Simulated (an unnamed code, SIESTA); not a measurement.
# Time per step and memory of a 276-atom Si₉N₈O₆ cell, extrapolated from two smaller cells

A disordered solid has no small repeating unit, so its model needs a large cell, and the cost should be known before the run is started. Here the solid is a random packing of composition 40Si₃N₄–60SiO₂ (mol %), or Si₉N₈O₆. Cells of 69 and 138 atoms have been timed, and a cell of 276 atoms is to follow. The larger cells repeat the 69-atom packing with its atoms slightly displaced, so density and composition stay the same; they test the cost, not a better model of the disorder. The first attempt at its time per step below contains an error, which is found and corrected further on.

| quantity | symbol | value | unit | origin |
| --- | --- | --- | --- | --- |
| method | $\text{method}$ | SIESTA, double zeta with polarisation | – | setting of the run |
| hardware of all runs | $\text{host}$ | Arm Neoverse V2, 4 processes, 4 threads in all, host possibly shared | – | computed [1] |
| self-consistency steps, cells 1 to 3 | $N_{it}$ | 35; 42; 120 | – | computed [1] |
| atoms in cell 1 | $N_1$ | 69 | – | from the cell |
| wall time per step (whole run over steps), cell 1 | $t_1$ | 3.05 | s | computed [1] |
| peak memory, cell 1 | $M_1$ | 1.75 | GiB | computed [1] |
| basis functions, cell 1 | $n_1$ | 897 | – | computed [1] |
| atoms in cell 2 | $N_2$ | 138 | – | from the cell |
| wall time per step (whole run over steps), cell 2 | $t_2$ | 6.73 | s | computed [1] |
| peak memory, cell 2 | $M_2$ | 2.85 | GiB | computed [1] |
| basis functions, cell 2 | $n_2$ | 1794 | – | computed [1] |
| atoms in cell 3 | $N_3$ | 276 | – | from the cell |

[1] Computed: SIESTA 5.4.2, Kohn-Sham DFT, PBE, PseudoDojo 0.4.1 norm-conserving pseudopotentials (converted to PSML), numerical atomic orbitals (DZP), diagonalisation.

## Where the powers of N come from

In a basis of $n$ local functions the Kohn–Sham equations become the matrix problem

$$HC = SCE,$$

with Hamiltonian $H$, overlap matrix $S$, coefficients $C$ and energies $E$.

**Setting up $H$.** Each function ends at a finite radius and overlaps a number $z$ of neighbours, periodic images included. At fixed density and composition $z$ doesn't depend on the size of the cell. There are then $nz$ matrix elements to compute, and the number of grid points grows with the volume. Both are linear in the number of atoms $N$.

**Solving it.** A dense solver factorises $S$, transforms $H$ and reduces it to tridiagonal form. When a block of size $m$ remains, the reduction multiplies it by a vector ($2m^2$ operations) and updates its symmetric half (another $2m^2$). The total is

$$\sum_{m=1}^{n}4m^2=\frac{4n(n+1)(2n+1)}{6}\approx\frac{4}{3}n^3 .$$

The other dense stages are cubic too. Since $n\propto N$, and neglecting any quadratic work,

$$t=aN+cN^3 .$$

Over a short range of sizes a single power $t\propto N^p$ may serve instead. Either form has two constants, which two timings fix. Both assume that the cells differ only in size, with the same k mesh. That holds here: every cell is run with a single k point.

## The exponent and a first estimate

Dividing the power law for cell 2 by that for cell 1 and taking logarithms gives

$$p=\frac{\ln(t_2/t_1)}{\ln(N_2/N_1)}=\frac{\ln(6.73/3.05)}{\ln(138/69)}=\frac{0.7914}{0.6931}=1.14 .$$

This exponent belongs to small cells. In the larger one diagonalisation should rule, so the time is scaled with the cube:

$$t_3=6.73\ \text{s}\times\left(\frac{276}{138}\right)^3=53.8\ \text{s}.$$

## The check that fails

The step from cell 1 to cell 2 is also a doubling. The cubic rule would make the time grow eightfold there, but it grew by a factor of 2.207. The timed cells show no exponent of three.

The fault is that the cube was applied to the whole of $t_2$, although only the diagonalisation grows that way. The linear part still matters at these sizes, so the 53.8 s is wrong and is dropped. With the exponent actually found, the power law gives

$$t_3^{(p)}=6.73\ \text{s}\times\left(\frac{276}{138}\right)^{1.14}=14.8\ \text{s}.$$

## Separating the two terms

Dividing the two-term law by $N$ gives $t/N=a+cN^2$. Subtracting cell 1 from cell 2 removes $a$:

$$c=\frac{t_2/N_2-t_1/N_1}{N_2^2-N_1^2}=\frac{0.04877-0.04420}{14283}\ \text{s}=3.20\times10^{-7}\ \text{s},$$

$$a=\frac{t_1}{N_1}-cN_1^2=0.04420\ \text{s}-3.20\times10^{-7}\ \text{s}\times69^2=0.0427\ \text{s}.$$

Atom numbers are pure numbers here, so both constants are in seconds. For cell 3,

$$t_3^{(2)}=0.0427\ \text{s}\times276+3.20\times10^{-7}\ \text{s}\times276^3=18.5\ \text{s}.$$

The local exponent of this law is

$$\frac{d\ln t}{d\ln N}=\frac{N}{t}\frac{dt}{dN}=\frac{aN+3cN^3}{aN+cN^3},$$

which rises from one to three. It equals two where the terms are equal, $aN=cN^3$:

$$N_\times=\sqrt{\frac{a}{c}}=\sqrt{\frac{0.0427}{3.20\times10^{-7}}}\approx370\ \text{atoms}.$$

## Memory

If memory is a constant plus a term in $N^2$, the constant cancels in differences:

$$M_3^{(2)}=M_2+(M_2-M_1)\frac{N_3^2-N_2^2}{N_2^2-N_1^2}=2.85+1.10\times\frac{57132}{14283}\approx7.2\ \text{GiB}.$$

With a linear term instead,

$$M_3^{(1)}=M_2+(M_2-M_1)\frac{N_3-N_2}{N_2-N_1}=2.85+1.10\times\frac{138}{69}\approx5.1\ \text{GiB}.$$

Both results fall halfway between two tenths, and the next digit has no weight.

The size of a dense matrix helps to choose between them. The number of basis functions is

$$n_3=1794+897\times\frac{138}{69}=3588,$$

and one real matrix, at 8 bytes per element and $2^{20}$ bytes per MiB, takes

$$M_{\text{dense}}=\frac{8\times3588^2}{2^{20}}=98.2\ \text{MiB},$$

or about 0.1 GiB. From cell 2 to cell 3 such a matrix grows by three quarters of that. The quadratic law adds over 4 GiB, which would take some 60 matrices, far more than a dense solver should need. The linear estimate is therefore the one to plan with.

## Against the run of cell 3

The references are the wall time, peak memory and function count recorded when the 276-atom cell was run with the same program and method.

| quantity | this estimate | held against | unit | estimate less reference |
| --- | --- | --- | --- | --- |
| basis functions, against the program's count | 3588 | 3588 (a) | – | 0 (+0.0 %) |
| time per step, power law, against the measured time of cell 3 | 14.8 | 18.2 (a) | s | −3.40 (−18.7 %) |
| time per step, two terms | 18.5 | 18.2 (a) | s | +0.30 (+1.6 %) |
| peak memory, quadratic | 7.2 | 5.4 (a) | GiB | +1.80 (+33 %) |
| peak memory, linear | 5.1 | 5.4 (a) | GiB | −0.30 (−5.6 %) |

(a) Full calculation, as in [1].

**Time.** Times on a possibly shared host scatter by up to tens of per cent, so both laws agree with the run, and the comparison can't choose between them. The closeness of the two-term value is partly luck. Because the cells double in size, $t_1=aN_1+cN_1^3$, $t_2=2aN_1+8cN_1^3$ and $t_3=4aN_1+64cN_1^3$, which combine to

$$t_3^{(2)}=10\,t_2-16\,t_1 .$$

An error of a tenth in $t_2$ alone shifts the prediction by about 7 s.

The crossover is less certain still, because $c$ rests on the small difference $t_2-2t_1=6cN_1^3$. If $t_2$ were a tenth lower, this difference would vanish and no crossover would be found. If it were a tenth higher, $c$ would double and $N_\times$ would fall by roughly 30 per cent. The timings thus place the crossover at a few hundred atoms at best.

The times are also whole runs divided by their steps. Set-up and forces are included, and they weigh more in the runs of 35 and 42 steps than in the one of 120.

**Memory.** The quadratic law is too high by a third, as the matrix size led one to expect. The linear law is low by 0.30 GiB, the direction in which neglected dense matrices would act. A matrix of cell 3 has a quarter of its size in cell 2 and a sixteenth in cell 1, so the linear extrapolation already catches $3/4-2/16=5/8$ of it and misses $3/8$. Eight to ten matrices would fill the gap. That is a plausible number with work space included, but it is argued from size, not shown.

## What this says of the oxynitride

It says little about bonding or electronic structure. The exact function count is bookkeeping: in this basis silicon, nitrogen and oxygen each carry 13 functions, so the count follows the atoms whatever their arrangement. The substance enters the cost through that number and through its density, which sets how many neighbours each function overlaps. The cubic term belongs to the diagonalisation, not to the solid.

For planning, the 276-atom cell calls for about 15 to 19 s per step and somewhat over 5 GiB. The number of steps is a separate matter: it rose nearly threefold from cell 2 to cell 3, about as much as the time per step, and no law in $N$ used here predicts it.
